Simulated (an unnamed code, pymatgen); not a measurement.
## Indexing a powder pattern

Radiation: neutrons of λ = 1 Å. One phase. It contains Mo, Cl, Al and F. Its calculated density is 3.54 g/cm³.

Calculated pattern (pymatgen): kinematic powder neutron diffraction, constant wavelength, bound coherent scattering lengths of natural elements, Lorentz factor 1/(sin² θ cos θ), nuclear scattering alone, isotropic B of 0.6 Å² (Mo), 0.84 Å² (Cl), 0.79 Å² (Al) and 0.73 Å² (F). Listed are lines of intensity 1 or more between 1° and 35°.

```csv
2θ (°),d (Å),I
14.910,3.8536,69.4
15.099,3.8058,28.8
15.360,3.7414,9.7
15.406,3.7303,3.0
21.281,2.7078,1.5
21.503,2.6802,55.5
21.603,2.6680,100.0
23.707,2.4342,2.0
23.949,2.4100,44.8
26.488,2.1824,50.1
27.027,2.1397,66.7
30.080,1.9268,50.8
30.410,1.9064,72.7
30.468,1.9029,17.7
30.531,1.8990,5.0
31.005,1.8707,30.8
31.100,1.8651,13.2
32.159,1.8052,15.2
33.819,1.7191,9.7
34.081,1.7062,1.6
34.290,1.6961,11.5
34.654,1.6788,1.0
```

Q: What are the crystal system, the lattice parameters and the possible space groups?

The lines index on orthorhombic axes, where 1/d² = h²/a² + k²/b² + l²/c². Least squares over the listed lines gives 1/a² = 0.054604, 1/b² = 0.017261 and 1/c² = 0.016834 Å⁻².

| 2θ (°) | 1/d² obs | hkl | 1/d² calc |
| --- | --- | --- | --- |
| 14.910 | 0.06734 | 002 | 0.06734 |
| 15.099 | 0.06905 | 020 | 0.06904 |
| 15.360 | 0.07144 | 101 | 0.07144 |
| 15.406 | 0.07186 | 110 | 0.07187 |
| 21.281 | 0.13638 | 022 | 0.13638 |
| 21.503 | 0.13920 | 112 | 0.13920 |
| 21.603 | 0.14049 | 121 | 0.14048 |
| 23.707 | 0.16877 | 013 | 0.16877 |
| 23.949 | 0.17219 | 031 | 0.17218 |
| 26.488 | 0.20994 | 130 | 0.20995 |
| 27.027 | 0.21842 | 200 | 0.21842 |
| 30.080 | 0.26935 | 004 | 0.26935 |
| 30.410 | 0.27515 | 123 | 0.27516 |
| 30.468 | 0.27618 | 040 | 0.27617 |
| 30.531 | 0.27729 | 132 | 0.27729 |
| 31.005 | 0.28576 | 202 | 0.28576 |
| 31.100 | 0.28747 | 220 | 0.28746 |
| 32.159 | 0.30685 | 033 | 0.30686 |
| 33.819 | 0.33840 | 024 | 0.33839 |
| 34.081 | 0.34351 | 042 | 0.34351 |
| 34.290 | 0.34761 | 141 | 0.34761 |
| 34.654 | 0.35480 | 222 | 0.35480 |

Cell: a = 4.2794 Å, b = 7.6115 Å, c = 7.7073 Å; volume 251.0 Å³. The axes may be named in another order, which changes the symbols below.

All indices obey h+k+l=2n, so the lattice is body-centred (I). The space group sets no further condition on zones or rows. Absences alone leave I222, I2_12_12_1, I2mm, Im2m, Imm2 and Immm; intensities must choose among them.

The cell's mass is ρV/1.6605 = 535 u, which 2 × AlMoCl3F2 (267.28 u each) matches.

The pattern was computed from this structure, AlMoCl₃F₂, Immm (no. 71):

```csv
site,atom,x,y,z
2a,Mo,0,0,0
2d,Cl,1/2,0,1/2
4h,Cl,0,0.6837,1/2
2c,Al,0,0,1/2
4i,F,0,0,0.7314
```

The structure is made up (other elements in a known structure type) and was relaxed with DFT (PBEsol) in that symmetry; it need not be stable.

What the underlying runs cost (AlMoCl3F2), all on 4 threads of Intel Xeon Platinum 8488C (Sapphire Rapids), shared host:

| program | run | level | atoms | k-mesh | cutoff | wall time |
| --- | --- | --- | --- | --- | --- | --- |
| pymatgen | neutron powder pattern | – | – | – | – | 2.6 s |
| unnamed code | cell relaxation | PBEsol | 7 | 7×7×7 | 420 eV | 43 s |

[Logs are printed without paths, hosts, clocks, repeated set-up lines and the standing remarks that a program may print on its own settings, such as how far it seeks lower states.]

[A formula made up here can match a known compound.]
